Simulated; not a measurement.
**Simulated STM of Mg(0001)-(√3×√3)R30°-Fe surface alloy**

What would an STM show on Mg(0001)-(√3×√3)R30°-Fe surface alloy at several biases?

Program: an electronic-structure code. Level of theory: plane-wave DFT, PBEsol, built-in PAW, in the first sound run; inputs show where later runs differ. Results are calculated unless marked as measured.

## (1) Starting point

The cell holds 12 atoms: 11 Mg and 1 Fe. Cell: a = 5.560 Å, b = 5.560 Å, c = 25.120 Å, α = 90.0°, β = 90.0°, γ = 60.0°. Vacuum lies along c.

## (2) Relaxing the slab

The structure is relaxed first, because levels and dipoles at a surface follow the positions of the outer atoms.

Contents of input.yaml:

```yaml
crystal:
  lattice:
    - [5.5598830923, 0.0, 0.0]
    - [2.7799415461, 4.815, 0.0]
    - [0.0, 0.0, 25.11956]
  atoms:
    - { symbol: Mg, position: [0.0, 0.33333333, 0.3383817232] }
    - { symbol: Mg, position: [0.33333333, 0.66666667, 0.3383817232] }
    - { symbol: Mg, position: [0.66666667, 0.0, 0.3383817232] }
    - { symbol: Mg, position: [0.0, 0.0, 0.4421462796] }
    - { symbol: Mg, position: [0.33333333, 0.33333333, 0.4421462796] }
    - { symbol: Mg, position: [0.66666667, 0.66666667, 0.4421462796] }
    - { symbol: Mg, position: [0.0, 0.33333333, 0.545910836] }
    - { symbol: Mg, position: [0.33333333, 0.66666667, 0.545910836] }
    - { symbol: Mg, position: [0.66666667, 0.0, 0.545910836] }
    - { symbol: Mg, position: [0.0, 0.0, 0.6496753924] }
    - { symbol: Mg, position: [0.33333333, 0.33333333, 0.6496753924] }
    - { symbol: Fe, position: [0.66666667, 0.66666667, 0.6616182768], spin: 3.0 }
magnetization:
  spin_polarized: true
kpoints:
  mp_grid: { grid: [6, 6, 1] }
hamiltonian:
  xc: pbesol
scf:
  occupations: { method: fermi_dirac, width: 0.1 }
  convergence: { dr2_threshold: 1.0e-08 }
efield:
  axis: 3
  dipole_correction: true
  ramp_position: 0.97
  ramp_width: 0.06
relax:
  f_tol: 0.015
  max_steps: 90
  constraints: [{ sites: [0, 1, 2, 3, 4, 5] }]
output:
  write_potential: true
  write_density: true
  volumetric_format: npy
```

Started as:

```sh
$ dft run input.yaml --threads 4 --pin off --max-ram 6144MiB --backend cpu --events-out ev --progress --plain --runs-dir out
```

Numbers of over 12 decimals in the logs are rounded to 6 here.

What it wrote:

```text
Engine: dft, aarch64-unknown-linux-gnu
Pseudopotentials: kind: paw
Pseudopotential: Mg, paw, valence charge 10, recommended cutoff 420 eV (normal), Mg.paw
Pseudopotential: Fe, paw, valence charge 16, recommended cutoff 420 eV (normal), Fe.paw
Functional definition: PBEsol
  exchange = pbesol_x
  correlation = pbesol_c
Crystal: 12 atoms, lattice volume = 672.472 Å³
Basis set: ecut = 420 eV, 13163 PW (Γ), exchange–correlation on 80×80×360 points (8 copies of the dense FFT grid, shifted against one another)
Bands: 78, of which v1, the nominal top of the filled ones, is band 63 counted from 1 (62 counted from 0)
Symmetry: 6 space group operations
k-points: 7 of 36 (time reversal used)
Non-local potential: Mg, projectors of the file, l = 0: 3, l = 1: 2, l = 2: 1
Non-local potential: Fe, projectors of the file, l = 0: 3, l = 1: 2, l = 2: 3, l = 3: 1
PAW form: soft (Blöchl's): semilocal exchange-correlation on the pseudo side does not see the compensation charge
PAW frozen core: Mg, regenerated for the run's functional, and the local potential with it (the file was generated under x = pbe(κ = 0.804, μ = 0.219515), c = pbe(β = 0.066725))
PAW frozen core: Fe, regenerated for the run's functional, and the local potential with it (the file was generated under x = pbe(κ = 0.804, μ = 0.219515), c = pbe(β = 0.066725))
PAW one-centre angular grid: Mg, 110 points (default); XC on 64 Gauss nodes
PAW one-centre angular grid: Fe, 590 points (default); XC on 64 Gauss nodes
Initial density: superposition of atomic densities (neutral atoms: chi_scale 0, normalization atom)
Starting moments: Σ|m| = 3 μB on 1 of 12 sites
Initial wavefunctions: pseudopotential atomic-orbital guess
Functional: x = pbesol(κ = 0.804, μ = 0.123457), c = pbesol(β = 0.046)
SCF iter   1: F=—  HF=-25476.592908 eV  |F-HF|=—  |Δ(HF+E_count)|=         —  Δρ=1.15e-2 (↑1.15e-2 ↓6.79e-3)  dr2=7.18e0  dr2_m=1.17e-1  M=3.094 μB ∫|m|=3.409 μB  β_m=1.00  ethr=3.10e-3  p=0.000 e·Å  D=1.16e-8 V/Å  ΔV_dip=-0.00 eV  dr2_dipole=1.52e0  V_vac-E_F(+/−)=4.88/4.88 eV  ⟨swp⟩=15.1  Hψ=5900  notcnv=0  defer=1
Mixer restart at iter 1: flushing history
efield: sawtooth ramp at fractional position 0.9700 (set: `efield.ramp_position`, or a place that a band, a saddle search or an elastic batch's reference lends), width 0.0600; the density the first Hamiltonian is built on has a dipole p = 0.000 e·Å; the dipole correction subtracts the counter field D = 1.16e-8 V/Å, which shifts the + side's vacuum level by -0.00 eV against the − side's; the planar-averaged density in the ramp window peaks in size at 3.2e-6 e/Å³
preconditioner: auto → LDOS  [metal: Δε(μ)=0.011 eV  Ē_g=4.447 eV  σ=0.100 eV  W_gap=0.03  n_scr=94 (ndim 8)  ℏωp=7.8 eV  f_vac=0.517  D(μ)=10.65/eV (n_scr^D=66)]
spin=Collinear: LDOS preconditioning applied to the charge; magnetization (m = ρ↑ − ρ↓) channel mixes plain (no charge-response kernel on spin).
SCF iter   2: F=—  HF=-25476.603794 eV  |F-HF|=—  |Δ(HF+E_count)|=   1.09e-2  Δρ=5.09e-3 (↑5.09e-3 ↓4.34e-3)  dr2=2.76e0  dr2_m=6.75e-3  M=3.154 μB ∫|m|=3.601 μB  β_m=0.49  ethr=3.10e-3  p=-0.018 e·Å  D=-4.77e-3 V/Å  ΔV_dip=0.12 eV  dr2_dipole=5.14e-1  V_vac-E_F(+/−)=4.65/4.53 eV  ⟨swp⟩=2.0  Hψ=1555  notcnv=0  defer=9
density mixer auto → msr1: a metal under ldos (density of states about μ 1.42 of a free-electron gas's, 94 screened modes)
SCF iter   3: F=—  HF=-25476.715623 eV  |F-HF|=—  |Δ(HF+E_count)|=   1.12e-1  Δρ=3.11e-3 (↑3.11e-3 ↓1.76e-3)  dr2=1.63e-1  dr2_m=2.09e-2  M=3.194 μB ∫|m|=3.825 μB  β_m=0.70  ethr=2.19e-3  p=-0.046 e·Å  D=-1.23e-2 V/Å  ΔV_dip=0.31 eV  dr2_dipole=1.31e-2  V_vac-E_F(+/−)=4.22/3.91 eV  ⟨swp⟩=3.1  Hψ=1601  notcnv=0  defer=9
SCF iter   4: F=—  HF=-25476.764298 eV  |F-HF|=—  |Δ(HF+E_count)|=         —  Δρ=1.41e-3 (↑1.41e-3 ↓1.41e-3)  dr2=5.08e-2  dr2_m=6.88e-4  M=3.194 μB ∫|m|=3.807 μB  β_m=0.70  ethr=1.29e-4  p=-0.028 e·Å  D=-7.58e-3 V/Å  ΔV_dip=0.19 eV  dr2_dipole=2.18e-3  V_vac-E_F(+/−)=4.04/3.85 eV  ⟨swp⟩=2.5  Hψ=2249  notcnv=0  defer=7
SCF iter   5: F=—  HF=-25476.761771 eV  |F-HF|=—  |Δ(HF+E_count)|=   2.53e-3  Δρ=7.51e-4 (↑2.01e-4 ↓7.51e-4)  dr2=2.84e-3  dr2_m=9.36e-4  M=3.148 μB ∫|m|=3.748 μB  β_m=0.73  ethr=4.04e-5  p=-0.025 e·Å  D=-6.73e-3 V/Å  ΔV_dip=0.17 eV  dr2_dipole=2.70e-4  V_vac-E_F(+/−)=4.01/3.84 eV  ⟨swp⟩=2.0  Hψ=1948  notcnv=0  defer=7
SCF iter   6: F=—  HF=-25476.762664 eV  |F-HF|=—  |Δ(HF+E_count)|=   8.93e-4  Δρ=5.32e-4 (↑1.12e-4 ↓5.32e-4)  dr2=4.64e-4  dr2_m=5.02e-4  M=3.153 μB ∫|m|=3.754 μB  β_m=0.86  ethr=2.26e-6  p=-0.025 e·Å  D=-6.63e-3 V/Å  ΔV_dip=0.17 eV  dr2_dipole=3.70e-5  V_vac-E_F(+/−)=3.99/3.82 eV  ⟨swp⟩=2.0  Hψ=1901  notcnv=0  defer=7
SCF iter   7: F=—  HF=-25476.764159 eV  |F-HF|=—  |Δ(HF+E_count)|=   1.50e-3  Δρ=5.18e-4 (↑9.10e-5 ↓5.18e-4)  dr2=5.12e-4  dr2_m=4.26e-4  M=3.152 μB ∫|m|=3.749 μB  β_m=0.64  ethr=3.69e-7  p=-0.024 e·Å  D=-6.41e-3 V/Å  ΔV_dip=0.16 eV  dr2_dipole=4.63e-6  V_vac-E_F(+/−)=3.98/3.82 eV  ⟨swp⟩=2.2  Hψ=2014  notcnv=0  defer=7
SCF iter   8: F=—  HF=-25476.765485 eV  |F-HF|=—  |Δ(HF+E_count)|=   1.33e-3  Δρ=4.19e-4 (↑4.91e-5 ↓4.19e-4)  dr2=2.20e-4  dr2_m=2.96e-4  M=3.157 μB ∫|m|=3.750 μB  β_m=0.10  ethr=3.69e-7  p=-0.024 e·Å  D=-6.37e-3 V/Å  ΔV_dip=0.16 eV  dr2_dipole=6.93e-6  V_vac-E_F(+/−)=3.97/3.81 eV  ⟨swp⟩=2.0  Hψ=2004  notcnv=0  defer=7
SCF iter   9: F=—  HF=-25476.766055 eV  |F-HF|=—  |Δ(HF+E_count)|=   5.71e-4  Δρ=3.71e-4 (↑4.40e-5 ↓3.71e-4)  dr2=1.83e-4  dr2_m=2.36e-4  M=3.159 μB ∫|m|=3.747 μB  β_m=0.25  ethr=1.75e-7  p=-0.024 e·Å  D=-6.38e-3 V/Å  ΔV_dip=0.16 eV  dr2_dipole=3.44e-6  V_vac-E_F(+/−)=3.98/3.82 eV  ⟨swp⟩=2.0  Hψ=2021  notcnv=0  defer=7
SCF iter  10: F=—  HF=-25476.767385 eV  |F-HF|=—  |Δ(HF+E_count)|=   1.33e-3  Δρ=1.09e-4 (↑4.09e-5 ↓1.09e-4)  dr2=1.79e-5  dr2_m=2.68e-5  M=3.162 μB ∫|m|=3.738 μB  β_m=0.81  ethr=1.45e-7  p=-0.024 e·Å  D=-6.34e-3 V/Å  ΔV_dip=0.16 eV  dr2_dipole=1.49e-6  V_vac-E_F(+/−)=3.97/3.81 eV  ⟨swp⟩=3.0  Hψ=2122  notcnv=0  defer=7
SCF iter  11: F=—  HF=-25476.767424 eV  |F-HF|=—  |Δ(HF+E_count)|=   3.86e-5  Δρ=9.88e-5 (↑9.20e-6 ↓9.88e-5)  dr2=1.05e-5  dr2_m=1.63e-5  M=3.162 μB ∫|m|=3.738 μB  β_m=0.91  ethr=1.42e-8  p=-0.024 e·Å  D=-6.34e-3 V/Å  ΔV_dip=0.16 eV  dr2_dipole=1.84e-8  V_vac-E_F(+/−)=3.97/3.81 eV  ⟨swp⟩=2.0  Hψ=2045  notcnv=0  defer=7
[...]
SCF iter   2: F=—  HF=-25477.385677 eV  |F-HF|=—  |Δ(HF+E_count)|=   4.72e-5  Δρ=1.06e-4 (↑1.02e-4 ↓1.06e-4)  dr2=2.80e-4  dr2_m=6.98e-7  M=2.938 μB ∫|m|=3.539 μB  β_m=0.35  ethr=7.86e-7  p=-0.007 e·Å  D=-1.87e-3 V/Å  ΔV_dip=0.05 eV  dr2_dipole=1.50e-6  V_vac-E_F(+/−)=3.87/3.82 eV  ⟨swp⟩=2.0  Hψ=1393  notcnv=0  defer=10
density mixer auto → msr1: a metal under ldos (density of states about μ 1.35 of a free-electron gas's, 94 screened modes)
SCF iter   3: F=—  HF=-25477.385633 eV  |F-HF|=—  |Δ(HF+E_count)|=   4.41e-5  Δρ=8.74e-5 (↑8.74e-5 ↓3.76e-5)  dr2=4.41e-5  dr2_m=1.28e-5  M=2.939 μB ∫|m|=3.539 μB  β_m=0.63  ethr=2.22e-7  p=-0.007 e·Å  D=-1.90e-3 V/Å  ΔV_dip=0.05 eV  dr2_dipole=4.96e-7  V_vac-E_F(+/−)=3.87/3.82 eV  ⟨swp⟩=2.0  Hψ=1298  notcnv=0  defer=10
SCF iter   4: F=—  HF=-25477.385657 eV  |F-HF|=—  |Δ(HF+E_count)|=   2.40e-5  Δρ=1.76e-5 (↑1.74e-5 ↓1.76e-5)  dr2=1.70e-6  dr2_m=1.56e-6  M=2.940 μB ∫|m|=3.541 μB  β_m=0.82  ethr=3.50e-8  p=-0.007 e·Å  D=-1.87e-3 V/Å  ΔV_dip=0.05 eV  dr2_dipole=4.00e-7  V_vac-E_F(+/−)=3.87/3.82 eV  ⟨swp⟩=2.0  Hψ=2017  notcnv=0  defer=10
SCF iter   5: F=—  HF=-25477.385660 eV  |F-HF|=—  |Δ(HF+E_count)|=   2.96e-6  Δρ=1.58e-5 (↑1.58e-5 ↓8.17e-6)  dr2=5.37e-7  dr2_m=7.94e-7  M=2.940 μB ∫|m|=3.541 μB  β_m=0.91  ethr=1.35e-9  p=-0.007 e·Å  D=-1.87e-3 V/Å  ΔV_dip=0.05 eV  dr2_dipole=2.75e-10  V_vac-E_F(+/−)=3.87/3.82 eV  ⟨swp⟩=2.6  Hψ=2021  notcnv=0  defer=10
SCF iter   6: F=—  HF=-25477.385661 eV  |F-HF|=—  |Δ(HF+E_count)|=   3.45e-7  Δρ=6.79e-6 (↑6.79e-6 ↓5.95e-6)  dr2=6.12e-7  dr2_m=1.52e-8  M=2.940 μB ∫|m|=3.542 μB  β_m=0.73  ethr=4.26e-10  p=-0.007 e·Å  D=-1.87e-3 V/Å  ΔV_dip=0.05 eV  dr2_dipole=5.57e-9  V_vac-E_F(+/−)=3.87/3.82 eV  ⟨swp⟩=2.3  Hψ=2026  notcnv=0  defer=10
SCF iter   7: F=—  HF=-25477.385661 eV  |F-HF|=—  |Δ(HF+E_count)|=   3.44e-8  Δρ=1.74e-6 (↑1.27e-6 ↓1.74e-6)  dr2=4.00e-8  dr2_m=5.10e-9  M=2.940 μB ∫|m|=3.542 μB  β_m=0.86  ethr=4.26e-10  p=-0.007 e·Å  D=-1.87e-3 V/Å  ΔV_dip=0.05 eV  dr2_dipole=1.05e-8  V_vac-E_F(+/−)=3.87/3.82 eV  ⟨swp⟩=2.0  Hψ=1998  notcnv=0  defer=10
SCF iter   8: F=—  HF=-25477.385661 eV  |F-HF|=—  |Δ(HF+E_count)|=   1.02e-8  Δρ=7.50e-7 (↑1.44e-7 ↓7.50e-7)  dr2=2.72e-9  dr2_m=1.03e-9  M=2.940 μB ∫|m|=3.542 μB  β_m=0.93  ethr=3.18e-11  p=-0.007 e·Å  D=-1.87e-3 V/Å  ΔV_dip=0.05 eV  dr2_dipole=8.48e-10  V_vac-E_F(+/−)=3.87/3.82 eV  ⟨swp⟩=2.0  Hψ=1998  notcnv=0  defer=10
SCF iter   9: F=-25477.385661 eV  HF=-25477.385661 eV  |F-HF|=2.99e-9  |Δ(HF+E_count)|=   3.88e-9  Δρ=4.99e-7 (↑1.53e-7 ↓4.99e-7)  dr2=2.98e-9  dr2_m=2.31e-10  M=2.940 μB ∫|m|=3.542 μB  ethr=2.16e-12  p=-0.007 e·Å  D=-1.87e-3 V/Å  ΔV_dip=0.05 eV  dr2_dipole=1.16e-10  V_vac-E_F(+/−)=3.87/3.82 eV  ⟨swp⟩=6.0  Hψ=5697  notcnv=0
SCF 7 converged in 9 iterations: F = -25477.385661 eV  dr2 = 2.98e-9
relax step   7: F+E_penalty+E_count = -25477.38566063 eV  Δ(F+E_penalty+E_count) = -4.508e-4 eV  max|allowed force component| = 4.265e-3 eV/Å  Δτ_max = 0.0083 Å  (9 SCF iters, accepted)
NSCF: frozen V_eff on 7 k-points
the band table was solved once a step of the walk had ended and its energy, with any forces and stress, was formed, with the checks that follow a solve (4888 applications of the Hamiltonian). They found nothing against the state; the energy, forces and stress were not computed again (output.eigenvalues in the input reference)
WARN: The output density's exchange-correlation potential varies sharply where the density is thin. Do not read a vacuum level from v_tot or v_xc, or from such a field of the output density. On a cell that repeats whose density bears no net charge and no dipole along the vacuum's axis use v_es (v_loc + v_h of the components); under efield.dipole_correction with no amplitude use v_es + v_field, which holds any externa [...]
SCF converged after 9 iterations
Magnetization: 2.9404 μB (64.4702 up, 61.5298 down)
Absolute magnetization: 3.5426 μB (∫|ρ↑−ρ↓|, with the PAW one-centre terms)
Spin contamination: 0.4793 ħ² per cell (⟨S²⟩ above its minimum at these occupations)
Per-site moments (μB) at R_I (Å): [(0.010093, 1.319268), (0.010093, 1.319268), (0.010093, 1.319268), (0.00463955, 1.319268), (0.00463955, 1.319268), (0.017516, 1.311480), (-0.013534, 1.140724), (-0.013534, 1.140724), (-0.013534, 1.140724), (-0.035107, 1.285990), (-0.035107, 1.285990), (2.865983, 1.140724)]
Free energy (F): -25477.385661 eV
Harris-Foulkes:  -25477.385661 eV  (|F-HF|=2.99e-9)
Internal energy: -25477.095535 eV  (E = F + TS)
E sigma→0 (E₀):  -25477.240598 eV
Entropy (-TS):   -0.290125 eV (-24.177 meV/atom)
Fermi energy:    0.129007 eV
Dipole field:    D = -0.001862 V/Å  (p = -0.006919 e·Å, saw-weighted, corrected)
Work function:   Φ+ = 3.8713 eV   Φ− = 3.8245 eV
Levels:          The Fermi level and band energies are counted from a zero that moves with the ramp; work functions are not
--- Per-component energies (eV) ---
  E_band       = -5020.494613
  E_kinetic    = 1162.652771
  E_local      = -102751.341756  (includes V_loc(G=0)·N_el)
  E_nonlocal   = 1289.927206
  E_hartree    = 48212.304345
  E_xc         = -417.375155
  E_vxc        = -540.424280  (∫ρ·V_xc dr)
  E_paw        = -4436.076792  (= ΣΔE_a)
  E_vpaw       = -605.910872  (= ΣTr[D̂ρ^β])
  E_aug_tail   = 0.000817  (compensation charges beyond the density's cutoff)
  E_efield     = 0.000006  (sawtooth field / dipole correction)
  E_vefield    = -0.011228  (∫n·V_field dr)
  E_ewald      = 31461.986336
  E_core_change = 0.826687  (= ΣΔE_core)
  E_smearing   = -0.290125  (= −TS)
  E_closure    = 0.000000  (closes the sum)
  Σ components = -25477.385661   (vs F -25477.385661, Δ=0.00e0)
--- Forces (eV/Å), atoms counted from 1 ---
  atom   1  Mg     0.00463791    -0.00803310    -0.00142053
  atom   2  Mg    -0.00927582    -0.00000000    -0.00142053
  atom   3  Mg     0.00463791     0.00803310    -0.00142053
  atom   4  Mg     0.00000000     0.00000000     0.04690659
  atom   5  Mg     0.00000000     0.00000000     0.04690659
  atom   6  Mg     0.00000000     0.00000000    -0.09145686
  atom   7  Mg    -0.00044875     0.00077726     0.00170987
  atom   8  Mg     0.00089750     0.00000000     0.00170987
  atom   9  Mg    -0.00044875    -0.00077726     0.00170987
  atom  10  Mg     0.00000000     0.00000000     0.00051628
  atom  11  Mg     0.00000000     0.00000000     0.00051628
  atom  12  Fe     0.00000000     0.00000000    -0.00426502
  max |Σ_I F_I| component: 8.11e-6 eV/Å
--- Band table (eV; the first three rows and the last of 14) ---
  k-point 0 ↑: bands = [... 59 lower, -0.1377, -0.1377, -0.1240, -0.0895, -0.0895, 0.5062, 0.5209, 0.6857, ... 11 higher]
  k-point 1 ↑: bands = [... 59 lower, -0.9378, -0.8946, -0.4312, -0.2139, 0.0274, 0.1640, 0.9229, 1.0621, ... 11 higher]
  k-point 2 ↑: bands = [... 59 lower, -1.4327, -1.4273, -1.2768, -0.6724, -0.4947, 0.1058, 0.4406, 0.7308, ... 11 higher]
  k-point 6 ↓: bands = [... 59 lower, -0.4540, 0.1139, 0.1139, 0.4350, 0.4350, 0.6644, 1.6010, 1.6010, ... 11 higher]
--- Relaxed structure (7 steps of the walk, 7 accepted, 0 SCFs on fresh bases) ---
  F+E_penalty+E_count = -25477.38566063 eV   max|allowed force component| = 4.265e-3 eV/Å
  atoms:
    - { symbol: Mg, position: [1.666666665789407e-9, 0.333333, 0.338382] }
    - { symbol: Mg, position: [0.333333, 0.666667, 0.338382] }
    - { symbol: Mg, position: [0.666667, 1.6666666750412655e-9, 0.338382] }
    - { symbol: Mg, position: [0.0, 0.0, 0.442146] }
    - { symbol: Mg, position: [0.333333, 0.333333, 0.442146] }
    - { symbol: Mg, position: [0.666667, 0.666667, 0.442146] }
    - { symbol: Mg, position: [-0.00603858, 0.339372, 0.545933] }
    - { symbol: Mg, position: [0.339372, 0.666667, 0.545933] }
    - { symbol: Mg, position: [0.666667, -0.00603858, 0.545933] }
    - { symbol: Mg, position: [-7.438632827124704e-19, 7.438632827124703e-19, 0.645226] }
    - { symbol: Mg, position: [0.333333, 0.333333, 0.645226] }
    - { symbol: Fe, position: [0.666667, 0.666667, 0.628829] }
```

Wall time 4.7 min (4 threads of Arm Neoverse N1, shared host); peak memory 1.6 GiB.

Relaxation path:

```csv
step,energy less that of the first step (eV),largest force component (eV/Å)
1,0.0000,1.1049
2,-0.2384,0.9903
3,-0.4465,0.7793
4,-0.5727,0.3701
5,-0.6149,0.1014
6,-0.6177,0.0416
7,-0.6182,0.0043
```

The run keeps the 6 symmetry operations that it works with, so distortions that break them were not tested.

The atoms that moved most (Å):

```csv
atom,dx,dy,dz,length
Fe12,0.000,0.000,-0.824,0.824
Mg11,0.000,0.000,-0.112,0.112
Mg10,0.000,0.000,-0.112,0.112
Mg7,-0.017,0.029,0.001,0.034
Mg8,0.034,0.000,0.001,0.034
Mg9,-0.017,-0.029,0.001,0.034
```

This step gave:

| Quantity | Value |
| --- | --- |
| energy at zero smearing | -25477.2406 eV |
| total moment | 2.940 μB |
| work function, upper face | 3.871 eV |
| work function, lower face | 3.825 eV |
| dipole along the normal | -0.006919 e·Å |
| step between the vacuum levels | 0.04677 eV |

Site moment by atom:

```csv
atom,site moment (μB)
Mg1,0.01
Mg2,0.01
Mg3,0.01
Mg4,0.00
Mg5,0.00
Mg6,0.02
Mg7,-0.01
Mg8,-0.01
Mg9,-0.01
Mg10,-0.04
Mg11,-0.04
Fe12,2.87
```

The relaxation took 7 steps and lowered the energy by 0.62 eV; the largest force on the free atoms ends at 0.0043 eV/Å.

The work function of the upper face is 3.87 eV.

(Part 1 of 3 ends here.)

[Logs are printed without paths, hosts, clocks, repeated set-up lines and the standing remarks that a program may print on its own settings, such as how far it seeks lower states.]

[Hosts, paths, dates, database ids (printed as entryN), source tags and the programs' standing remarks are cut or masked in the printed files.]
